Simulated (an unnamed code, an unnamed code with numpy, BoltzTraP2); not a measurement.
**Carriers in CsH (invented, NiAs type)**

How do electrons and holes move in CsH (invented, NiAs type)? Find the band edges, their curvature and the transport coefficients against doping.

Main program and level: unnamed code; DFT PBEsol, scalar-relativistic, plane waves, PAW.

Report form: the programs' logs are mostly left out.

## 1. Starting point

Symmetry: P6_3/mmc, No. 194, hexagonal system. The conventional cell has a = 4.342 Å, b = 4.342 Å, c = 7.077 Å, α = 90.00°, β = 90.00°, γ = 120.00°. Nearest to Cs lie 6 H at 3.07 Å. Nearest to H lie 6 Cs at 3.07 Å. Farther neighbours are not listed.

## 2. A first look on a coarse mesh

A coarse mesh with broad smearing shows cheaply whether there is a gap and how far the cell is from rest. The later settings follow from it.

input.yaml

```yaml
crystal:
  lattice:
    - [4.34164, 0.0, 0.0]
    - [-2.17082, 3.75997, 0.0]
    - [0.0, 0.0, 7.07687]
  atoms:
    - { symbol: Cs, position: [0.0, 0.0, 0.0] }
    - { symbol: Cs, position: [0.0, 0.0, 0.5] }
    - { symbol: H, position: [0.333333, 0.666667, 0.25] }
    - { symbol: H, position: [0.666667, 0.333333, 0.75] }
kpoints:
  mp_grid: { grid: [6, 6, 4] }
hamiltonian:
  xc: pbesol
scf:
  occupations: { method: gaussian, width: 0.1 }
output:
  forces: true
  stress: true
  eigenvalues: true
```

On the command line:

```
> dft run input.yaml --threads 2 --pin off --max-ram 5120MiB --backend cpu --events-out ev --progress --plain --runs-dir out
```

It took 1.4 s on 2 threads of Arm Neoverse V2, shared host; peak memory 0.34 GiB.

Numbers from this step:

```yaml
free_energy: -11203.4003 eV
pressure: 1.044 GPa
energy_per_atom: -2800.8501 eV
volume_per_atom: 28.88 Å³
vbm_k: 0, -0.5, 0
cbm_k: 0, -0.5, 0
gap_on_the_ground_state_mesh: 1.875 eV
direct_gap_on_the_ground_state_mesh: 1.875 eV
```

The cell starts compressed (1.0 GPa), and the mesh shows a gap of 1.87 eV.

## 3. Relaxation

Gaps and masses hang on the geometry, which is therefore relaxed at this level first.

input.yaml, the sections that differ from step 2:

```yaml
kpoints:
  mp_grid: { grid: [9, 9, 4] }
scf:
  occupations: { method: gaussian, width: 0.02 }
relax:
  adjacent_minimum: "off"
  f_tol: 0.005
  max_steps: 80
  cell: { stress_tol: 0.05 }
# crystal, hamiltonian, output: as in step 2
```

Wall time 14 s (2 threads); peak memory 0.39 GiB; 26 s of CPU time.

Step by step:

| step | energy less that of the first step (eV) | largest force component (eV/Å) | pressure (GPa) | volume (Å³) |
| --- | --- | --- | --- | --- |
| 1 | 0.0000 | 0.0000 | 1.04 | 115.53 |
| 2 | -0.0753 | 0.0000 | 0.35 | 119.56 |
| 3 | -0.0893 | 0.0000 | 0.08 | 121.45 |
| 4 | -0.0900 | 0.0000 | 0.01 | 121.97 |
| 5* | -0.0920 | 0.0000 | 0.02 | 121.97 |
| 6 | -0.0920 | 0.0000 | 0.00 | 122.14 |
| 7* | -0.0920 | 0.0000 | 0.00 | 122.14 |

Relaxation steps marked * repeat the geometry before them on a plane-wave basis chosen anew for their cell, so energy and pressure can jump there.

Forces are held to the 24 operations that the run works with; a distortion that breaks them can't arise in this run.

| conventional cell, symmetrised | before | after | change |
| --- | --- | --- | --- |
| a (Å) | 4.342 | 4.284 | -1.3 % |
| b (Å) | 4.342 | 4.284 | -1.3 % |
| c (Å) | 7.077 | 7.686 | +8.6 % |
| volume (Å³/atom) | 28.88 | 30.53 | +5.7 % |

The relaxed structure:

```xyz
4
Lattice="4.2837 0.0000 0.0000 -2.1418 3.7098 0.0000 0.0000 0.0000 7.6858" Properties=species:S:1:pos:R:3 pbc="T T T"
Cs    0.0000    0.0000    0.0000
Cs    0.0000    0.0000    3.8429
H     0.0000    2.4732    1.9214
H     2.1418    1.2366    5.7643
```

This step gave:

```
free energy                         : -11203.4924 eV
pressure                            : 0.002122 GPa
energy per atom                     : -2800.8731 eV
volume per atom                     : 30.53 Å³
VBM k                               : 0, 0.4444, 0
CBM k                               : 0, 0.4444, 0
gap on the ground-state mesh        : 2.156 eV
direct gap on the ground-state mesh : 2.156 eV
```

The relaxation ends with a pressure of 0.00 GPa.

## 4. Tight relaxation

The runs that follow take small differences, which need a base closer to rest than an ordinary relaxation gives.

input.yaml

```yaml
crystal:
  lattice:
    - [4.2836901746, 0.0, 0.0]
    - [-2.1418450873, 3.7097845132, 0.0]
    - [0.0, 0.0, 7.685772845]
  atoms:
    - { symbol: Cs, position: [0.0, 0.0, 0.0] }
    - { symbol: Cs, position: [0.0, 0.0, 0.5] }
    - { symbol: H, position: [0.3333333333, 0.6666666667, 0.25] }
    - { symbol: H, position: [0.6666666667, 0.3333333333, 0.75] }
kpoints:
  mp_grid: { grid: [9, 9, 4] }
hamiltonian:
  xc: pbesol
scf:
  occupations: { method: fixed }
output:
  forces: true
  stress: true
  eigenvalues: true
relax:
  adjacent_minimum: "off"
  f_tol: 0.001
  max_steps: 60
  cell: { stress_tol: 0.01 }
```

The job ended after 4.3 s (2 threads; peak memory 0.39 GiB).

Little changed from the start: no atom moved by 0.005 Å and no cell edge by 0.1 %.

This step gave:

| Quantity | Value |
| --- | --- |
| pressure | 0.002123 GPa |

## 5. Band mesh and path

A mesh of 18×18×8 points at fixed density shows where the extrema lie and feeds the interpolation.

input.yaml, the sections that differ from step 4:

```yaml
kpoints:
  mp_grid: { grid: [9, 9, 4] }
  band_path:
    path:
      - [[0.0, 0.0, 0.0], [0.5, 0.0, 0.0], [0.33333333, 0.33333333, 0.0], [0.0, 0.0, 0.0], [0.0, 0.0, 0.5], [0.5, 0.0, 0.5], [0.33333333, 0.33333333, 0.5], [0.0, 0.0, 0.5]]
      - [[0.5, 0.0, 0.5], [0.5, 0.0, 0.0]]
      - [[0.33333333, 0.33333333, 0.5], [0.33333333, 0.33333333, 0.0]]
    npoints: 8
scf:
  occupations: { method: gaussian, width: 0.01 }
  n_extra_bands: 10
output:
  eigenvalues: true
  boltztrap: { nscf_kmesh: [18, 18, 8] }
checkpoint:
  read: start.run
  write: ck
  compress: false
  write_wavefunctions: false
  write_every: 100000
# crystal, hamiltonian: as in step 4
# relax: removed
```

It took 10 s on 2 threads; peak memory 0.44 GiB; 21 s of CPU time.

The electronic bands at the labelled points (eV, zero at the Fermi level of the run; v1 is the highest filled band, c1 the lowest empty one):

| point | v2 | v1 | c1 | c2 | c3 | c4 |
| --- | --- | --- | --- | --- | --- | --- |
| Γ | -2.90 | -1.15 | 1.42 | 2.41 | 3.85 | 3.85 |
| halfway | -2.18 | -1.62 | 2.26 | 2.49 | 2.92 | 3.99 |
| M | -2.35 | -1.01 | 0.99 | 2.39 | 2.83 | 3.84 |
| halfway | -2.14 | -1.24 | 1.40 | 2.83 | 2.85 | 3.00 |
| K | -1.70 | -1.70 | 2.19 | 2.19 | 2.61 | 4.21 |
| halfway | -1.94 | -1.78 | 2.35 | 2.78 | 3.00 | 3.15 |
| Γ | -2.90 | -1.15 | 1.42 | 2.41 | 3.85 | 3.85 |
| halfway | -2.65 | -1.47 | 1.81 | 2.60 | 3.96 | 3.96 |
| A | -2.08 | -2.08 | 2.47 | 2.47 | 4.25 | 4.25 |
| halfway | -1.81 | -1.81 | 2.34 | 2.34 | 3.89 | 3.89 |
| L | -1.74 | -1.74 | 1.75 | 1.75 | 4.26 | 4.26 |
| halfway | -1.68 | -1.68 | 2.08 | 2.08 | 3.94 | 3.94 |
| H | -1.63 | -1.63 | 2.31 | 2.31 | 4.21 | 4.21 |
| halfway | -1.76 | -1.76 | 2.51 | 2.51 | 3.52 | 3.52 |
| A | -2.08 | -2.08 | 2.47 | 2.47 | 4.25 | 4.25 |
| jump to L | -1.74 | -1.74 | 1.75 | 1.75 | 4.26 | 4.26 |
| halfway | -2.18 | -1.24 | 1.22 | 2.26 | 3.31 | 4.11 |
| M | -2.35 | -1.01 | 0.99 | 2.39 | 2.83 | 3.84 |
| jump to H | -1.63 | -1.63 | 2.31 | 2.31 | 4.21 | 4.21 |
| halfway | -1.67 | -1.67 | 2.25 | 2.25 | 3.19 | 4.18 |
| K | -1.70 | -1.70 | 2.19 | 2.19 | 2.61 | 4.21 |

On this path the gap is direct, 2.00 eV, with the valence top at M and the conduction bottom at M.

## 6. Effective masses

The curvature is taken from levels at small steps around each extremum, in 13 directions and at two step lengths.

input.yaml, the sections that differ from step 5:

```yaml
kpoints:
  mp_grid: { grid: [9, 9, 4] }
output:
  eigenvalues: true
  eigenstates:
    kpoints:
      - [0.0, -0.5, 0.0]
      - [0.005454164, -0.502727082, 0.0]
      - [0.0, -0.495276556, 0.0]
      - [0.0, -0.5, 0.00978583]
      - [0.003856676, -0.498588359, 0.0]
      - [0.003856676, -0.505268318, 0.0]
      - [0.003856676, -0.501928338, 0.006919627]
      - [0.003856676, -0.501928338, -0.006919627]
      [... 204 more points cut here ...]
# crystal, hamiltonian, scf, checkpoint: as in step 5
```

Elapsed: 12 s, on 2 threads; peak memory 0.49 GiB; 23 s of CPU time.

Numbers from this step:

| Property | Result |
| --- | --- |
| gap | 2.002 eV |
| least direct gap at the extrema | 2.002 eV |

Principal masses from central differences at 0.008 and 0.03 1/Å; none where several bands meet, where no mass tensor could be fitted or where the gap at the point is too small for a parabola. Band extrema:

| band | point | k1 | k2 | k3 | valleys in the zone | degeneracy | E - E_VBM (eV) | direct gap there (eV) | m1 (m_e) | m2 (m_e) | m3 (m_e) | DOS mass of one valley (m_e) | conductivity mass (m_e) | non-parabolicity (1/eV) |
| --- | --- | --- | --- | --- | --- | --- | --- | --- | --- | --- | --- | --- | --- | --- |
| conduction | M | 0 | -0.5 | 0 | 3 | 1 | 2.002 | 2.002 | 0.374 | 0.518 | 0.662 | 0.504 | 0.491 | - |
| conduction | Γ | 0 | 0 | 0 | 1 | 1 | 2.433 | 2.575 | 0.352 | 0.435 | 0.435 | 0.405 | 0.403 | - |
| valence | M | 0 | -0.5 | 0 | 3 | 1 | 0 | 2.002 | 0.484 | 0.621 | 0.883 | 0.643 | 0.624 | - |
| valence | Γ | 0 | 0 | 0 | 1 | 1 | -0.1411 | 2.575 | 0.449 | 0.876 | 0.885 | 0.703 | 0.667 | - |

Cartesian directions of the cell. Directional masses, by row:

| band | point | branch from the edge | offset from the edge (eV) | m along 100 (m_e) | m along 010 (m_e) | m along 001 (m_e) | m along 110 (m_e) | m along 101 (m_e) | m along 011 (m_e) | m along 111 (m_e) |
| --- | --- | --- | --- | --- | --- | --- | --- | --- | --- | --- |
| conduction | M | 1 | 0 | 0.518 | 0.374 | 0.662 | 0.435 | 0.581 | 0.478 | 0.491 |
| conduction | Γ | 1 | 0 | 0.434 | 0.435 | 0.352 | 0.435 | 0.39 | 0.389 | 0.403 |
| valence | M | 1 | 0 | 0.881 | 0.483 | 0.62 | 0.625 | 0.728 | 0.544 | 0.625 |
| valence | Γ | 1 | 0 | 0.889 | 0.886 | 0.45 | 0.889 | 0.596 | 0.603 | 0.656 |

Band alignment, in eV, zero at the valence-band maximum:

|  | energy (eV) |
| --- | --- |
| conduction M | 2.00 |
| conduction Γ | 2.43 |
| valence M | 0.00 |
| valence Γ | -0.14 |

The refined gap is 2.002 eV, 154 meV under the value on the ground-state mesh, which misses an extremum. Spin–orbit coupling is left out, and with these heavy atoms it can move the edges and change the masses.

## 7. Transport from the interpolated bands

The bands are interpolated by star functions and summed on a fine mesh. With rigid bands and one relaxation time τ, the Seebeck coefficient is free of τ and the conductivities scale with it.

This step: DFT PBEsol, scalar-relativistic, plane waves, PAW (unnamed code with numpy post-processing).

This step gave:

```
hole density-of-states mass at 300 K     : 1.43 m_e, all valleys
electron density-of-states mass at 300 K : 1.09 m_e, all valleys; rough where light
gap used                                 : 2.002 eV
```

Rigid bands, constant relaxation time; rows that the mesh does not resolve are left out; y agrees with x. Transport, by row, the first 40 of 48 rows:

| T (K) | doping (cm^-3, + holes) | mu - E_VBM (eV) | S x (uV/K) | S z (uV/K) | sigma/tau x (1/(Ω m s)) | sigma/tau z (1/(Ω m s)) | kappa_e/tau x (W/(m K s)) | kappa_e/tau z (W/(m K s)) | S² sigma/tau x (W/(m K² s)) | S² sigma/tau z (W/(m K² s)) | R_H, B along z (cm³/C) | Lorenz number (1e-8 V²/K²) | conductivity mass (m_e) | minority/majority carriers | mean S with tau ~ 1/DOS (uV/K) |
| --- | --- | --- | --- | --- | --- | --- | --- | --- | --- | --- | --- | --- | --- | --- | --- |
| 300 | -1.00e21 | 2.315 | -34.7 | -35.1 | 5.43e19 | 3.26e19 | 3.89e14 | 2.44e14 | 6.55e10 | 4.02e10 | -0.00618 | 2.41 | 0.599 | 5.50e-41 | -17.7 |
| 300 | -3.00e20 | 2.146 | -70.7 | -64.6 | 1.76e19 | 1.21e19 | 1.20e14 | 7.91e13 | 8.79e10 | 5.06e10 | -0.0205 | 2.24 | 0.536 | 1.20e-37 | -42.7 |
| 300 | -1.00e20 | 2.065 | -129 | -129.7 | 6.03e18 | 4.24e18 | 3.75e13 | 2.50e13 | 1.00e11 | 7.13e10 | -0.0613 | 2.04 | 0.518 | 8.80e-36 | -95.3 |
| 300 | -3.00e19 | 2.012 | -215.9 | -220.6 | 1.84e18 | 1.26e18 | 1.06e13 | 7.03e12 | 8.57e10 | 6.13e10 | -0.205 | 1.91 | 0.514 | 2.20e-34 | -176.8 |
| 300 | -1.00e19 | 1.978 | -305.2 | -311.2 | 6.17e17 | 4.17e17 | 3.45e12 | 2.28e12 | 5.75e10 | 4.04e10 | -0.614 | 1.85 | 0.512 | 2.50e-33 | -263.5 |
| 300 | -3.00e18 | 1.944 | -407 | -413.5 | 1.86e17 | 1.25e17 | 1.02e12 | 6.77e11 | 3.07e10 | 2.13e10 | -2.05 | 1.83 | 0.512 | 3.10e-32 | -364.3 |
| 300 | -1.00e18 | 1.915 | -501.1 | -507.8 | 6.19e16 | 4.15e16 | 3.41e11 | 2.25e11 | 1.55e10 | 1.07e10 | -6.14 | 1.83 | 0.512 | 2.80e-31 | -458 |
| 300 | -1.00e17 | 1.855 | -699.3 | -706 | 6.19e15 | 4.15e15 | 3.40e10 | 2.25e10 | 3.03e9 | 2.07e9 | -61.4 | 1.83 | 0.512 | 2.90e-29 | -656 |
| 300 | 1.00e17 | 0.1566 | 733.9 | 739.8 | 4.09e15 | 4.17e15 | 2.25e10 | 2.31e10 | 2.20e9 | 2.28e9 | 57.7 | 1.84 | 0.685 | 2.90e-29 | 685.7 |
| 300 | 1.00e18 | 0.0968 | 535.6 | 541.6 | 4.08e16 | 4.17e16 | 2.25e11 | 2.31e11 | 1.17e10 | 1.22e10 | 5.77 | 1.84 | 0.685 | 2.90e-31 | 487.5 |
| 300 | 3.00e18 | 0.068 | 441.4 | 447.2 | 1.22e17 | 1.25e17 | 6.75e11 | 6.94e11 | 2.39e10 | 2.50e10 | 1.92 | 1.84 | 0.685 | 3.10e-32 | 393.4 |
| 300 | 1.00e19 | 0.0355 | 339 | 344.7 | 4.07e17 | 4.17e17 | 2.26e12 | 2.33e12 | 4.68e10 | 4.96e10 | 0.577 | 1.86 | 0.687 | 2.70e-33 | 291.6 |
| 300 | 3.00e19 | 0.003 | 248.2 | 253.4 | 1.21e18 | 1.25e18 | 6.88e12 | 7.09e12 | 7.46e10 | 8.03e10 | 0.192 | 1.89 | 0.69 | 2.50e-34 | 202.1 |
| 300 | 1.00e20 | -0.0418 | 157.1 | 160.5 | 3.93e18 | 4.15e18 | 2.38e13 | 2.46e13 | 9.71e10 | 1.07e11 | 0.0577 | 2 | 0.703 | 1.30e-35 | 113.8 |
| 300 | 3.00e20 | -0.1044 | 92.5 | 92.2 | 1.11e19 | 1.19e19 | 7.36e13 | 7.75e13 | 9.48e10 | 1.01e11 | 0.0193 | 2.2 | 0.744 | 4.00e-37 | 49.6 |
| 300 | 1.00e21 | -0.216 | 51.1 | 49.2 | 3.15e19 | 3.30e19 | 2.21e14 | 2.34e14 | 8.23e10 | 7.99e10 | 0.00584 | 2.35 | 0.881 | 1.60e-39 | 12.9 |
| 600 | -1.00e21 | 2.307 | -68 | -72.3 | 5.36e19 | 3.34e19 | 7.29e14 | 4.97e14 | 2.48e11 | 1.74e11 | -0.00619 | 2.32 | 0.602 | 5.50e-21 | -36.8 |
| 600 | -3.00e20 | 2.13 | -128.8 | -121.5 | 1.72e19 | 1.15e19 | 2.16e14 | 1.43e14 | 2.86e11 | 1.69e11 | -0.0205 | 2.08 | 0.552 | 5.60e-19 | -86.1 |
| 600 | -1.00e20 | 2.034 | -205.9 | -200.7 | 5.89e18 | 4.02e18 | 6.90e13 | 4.46e13 | 2.49e11 | 1.62e11 | -0.0615 | 1.93 | 0.535 | 1.10e-17 | -159.9 |
| 600 | -3.00e19 | 1.956 | -302.6 | -299.2 | 1.78e18 | 1.22e18 | 2.02e13 | 1.30e13 | 1.63e11 | 1.09e11 | -0.205 | 1.86 | 0.53 | 1.60e-16 | -254.9 |
| 600 | -1.00e19 | 1.895 | -395.2 | -392.4 | 5.96e17 | 4.07e17 | 6.68e12 | 4.27e12 | 9.31e10 | 6.27e10 | -0.615 | 1.84 | 0.529 | 1.60e-15 | -346.8 |
| 600 | -3.00e18 | 1.831 | -498.2 | -495.7 | 1.79e17 | 1.22e17 | 2.00e12 | 1.28e12 | 4.44e10 | 3.00e10 | -2.05 | 1.83 | 0.528 | 1.80e-14 | -449.6 |
| 600 | -1.00e18 | 1.774 | -592.7 | -590.2 | 5.97e16 | 4.07e16 | 6.65e11 | 4.25e11 | 2.10e10 | 1.42e10 | -6.15 | 1.83 | 0.528 | 1.60e-13 | -544 |
| 600 | -1.00e17 | 1.655 | -791 | -788.6 | 5.97e15 | 4.07e15 | 6.65e10 | 4.25e10 | 3.74e9 | 2.53e9 | -61.5 | 1.83 | 0.528 | 1.70e-11 | -742.3 |
| 600 | 1.00e17 | 0.3713 | 832.5 | 835.4 | 3.67e15 | 3.87e15 | 4.07e10 | 4.40e10 | 2.54e9 | 2.70e9 | 58.6 | 1.87 | 0.755 | 1.70e-11 | 770.3 |
| 600 | 1.00e18 | 0.2522 | 634.2 | 637 | 3.67e16 | 3.87e16 | 4.07e11 | 4.40e11 | 1.47e10 | 1.57e10 | 5.86 | 1.87 | 0.755 | 1.60e-13 | 572 |
| 600 | 3.00e18 | 0.1951 | 539.7 | 542.5 | 1.10e17 | 1.16e17 | 1.22e12 | 1.32e12 | 3.20e10 | 3.41e10 | 1.95 | 1.87 | 0.755 | 1.80e-14 | 477.5 |
| 600 | 1.00e19 | 0.132 | 436.5 | 439.2 | 3.66e17 | 3.86e17 | 4.07e12 | 4.41e12 | 6.97e10 | 7.45e10 | 0.586 | 1.87 | 0.756 | 1.60e-15 | 374.3 |
| 600 | 3.00e19 | 0.0727 | 343.4 | 346 | 1.09e18 | 1.15e18 | 1.22e13 | 1.33e13 | 1.29e11 | 1.38e11 | 0.196 | 1.88 | 0.76 | 1.70e-16 | 281.3 |
| 600 | 1.00e20 | 0.0019 | 245.2 | 247.3 | 3.57e18 | 3.79e18 | 4.08e13 | 4.47e13 | 2.15e11 | 2.32e11 | 0.0587 | 1.93 | 0.774 | 1.30e-17 | 182.8 |
| 600 | 3.00e20 | -0.077 | 164.9 | 166.4 | 1.02e19 | 1.09e19 | 1.21e14 | 1.36e14 | 2.77e11 | 3.01e11 | 0.0196 | 2.01 | 0.812 | 9.50e-19 | 101.6 |
| 600 | 1.00e21 | -0.1977 | 96.2 | 101.9 | 2.94e19 | 3.14e19 | 3.60e14 | 4.37e14 | 2.72e11 | 3.26e11 | 0.00594 | 2.14 | 0.937 | 2.70e-20 | 35.8 |
| 900 | -1.00e21 | 2.292 | -98.7 | -106.1 | 5.26e19 | 3.39e19 | 1.02e15 | 7.16e14 | 5.12e11 | 3.81e11 | -0.0062 | 2.21 | 0.608 | 4.00e-14 | -57.4 |
| 900 | -3.00e20 | 2.102 | -173 | -170.2 | 1.68e19 | 1.10e19 | 3.01e14 | 2.10e14 | 5.03e11 | 3.19e11 | -0.0206 | 2.03 | 0.569 | 1.50e-12 | -123.1 |
| 900 | -1.00e20 | 1.985 | -257 | -252.9 | 5.71e18 | 3.81e18 | 9.84e13 | 6.74e13 | 3.77e11 | 2.44e11 | -0.0617 | 1.93 | 0.555 | 2.10e-11 | -204.6 |
| 900 | -3.00e19 | 1.88 | -356.7 | -352.7 | 1.73e18 | 1.16e18 | 2.92e13 | 1.98e13 | 2.20e11 | 1.44e11 | -0.206 | 1.89 | 0.55 | 2.70e-10 | -303.3 |
| 900 | -1.00e19 | 1.791 | -450.2 | -446.3 | 5.77e17 | 3.87e17 | 9.69e12 | 6.57e12 | 1.17e11 | 7.70e10 | -0.617 | 1.87 | 0.549 | 2.50e-9 | -396.5 |
| 900 | -3.00e18 | 1.697 | -553.5 | -549.7 | 1.73e17 | 1.16e17 | 2.90e12 | 1.97e12 | 5.31e10 | 3.51e10 | -2.06 | 1.87 | 0.548 | 2.90e-8 | -499.7 |
| 900 | -1.00e18 | 1.611 | -648 | -644.2 | 5.78e16 | 3.87e16 | 9.68e11 | 6.55e11 | 2.43e10 | 1.61e10 | -6.17 | 1.87 | 0.548 | 2.60e-7 | -594.2 |
| 900 | -1.00e17 | 1.433 | -846.4 | -842.6 | 5.78e15 | 3.87e15 | 9.73e10 | 6.61e10 | 4.14e9 | 2.75e9 | -61.7 | 1.88 | 0.548 | 2.60e-5 | -792.6 |

Mean of the diagonal. Table of Seebeck coefficient by p-type doping:

| p-type doping (cm^-3) | 300 K (μV/K) | 600 K (μV/K) | 900 K (μV/K) |
| --- | --- | --- | --- |
| 1.0e17 | 736 | 834 | 896 |
| 1.0e18 | 538 | 635 | 697 |
| 3.0e18 | 443 | 541 | 603 |
| 1.0e19 | 341 | 437 | 499 |
| 3.0e19 | 250 | 344 | 406 |
| 1.0e20 | 158 | 246 | 305 |
| 3.0e20 | 92.4 | 165 | 218 |
| 1.0e21 | 50.5 | 98.1 | 137 |

The density of states has structure finer than the step of the table below, so its rows give means over 0.2 eV, whole bins alone (the curve runs from -1.5 to 3.5 eV). Peaks (eV: height): -0.64: 6.69, 3.36: 5.87.

The density of states by energy, zero at the valence-band maximum; means over each step:

energy (eV), density of states (states/eV/cell) and a bar:
```
     -1.4       0.54 ###
     -1.2       1.93 ###########
     -1.0       3.63 #####################
     -0.8       4.57 ##########################
     -0.6       5.24 ##############################
     -0.4       2.54 ###############
     -0.2       0.97 ######
      0.0       0.15 #
      0.2       0.00 
      0.4       0.00 
      0.6       0.00 
      0.8       0.00 
      1.0       0.00 
      1.2       0.00 
      1.4       0.00 
      1.6       0.00 
      1.8       0.00 
      2.0       0.10 #
      2.2       0.46 ###
      2.4       0.78 ####
      2.6       1.12 ######
      2.8       1.62 #########
      3.0       2.32 #############
      3.2       3.22 ##################
      3.4       5.23 ##############################
```

Settings: bands on 18×18×8 points, 1205 star functions (5 a point), sums on 105×105×50; no shift of the gap.

The thermal density-of-states mass of electrons, 1.1 mₑ, agrees with 1.0 mₑ from the curvature and the valley count.

(Continued in part 2 of 2.)

[Launcher and loader lines and one remark on files are left out of these logs.]

[Logs are printed without paths, hosts, clocks, repeated set-up lines and the standing remarks that a program may print on its own settings, such as how far it seeks lower states.]

[Hosts, paths, dates, database ids (printed as entryN), source tags and the programs' standing remarks are cut or masked in the printed files.]
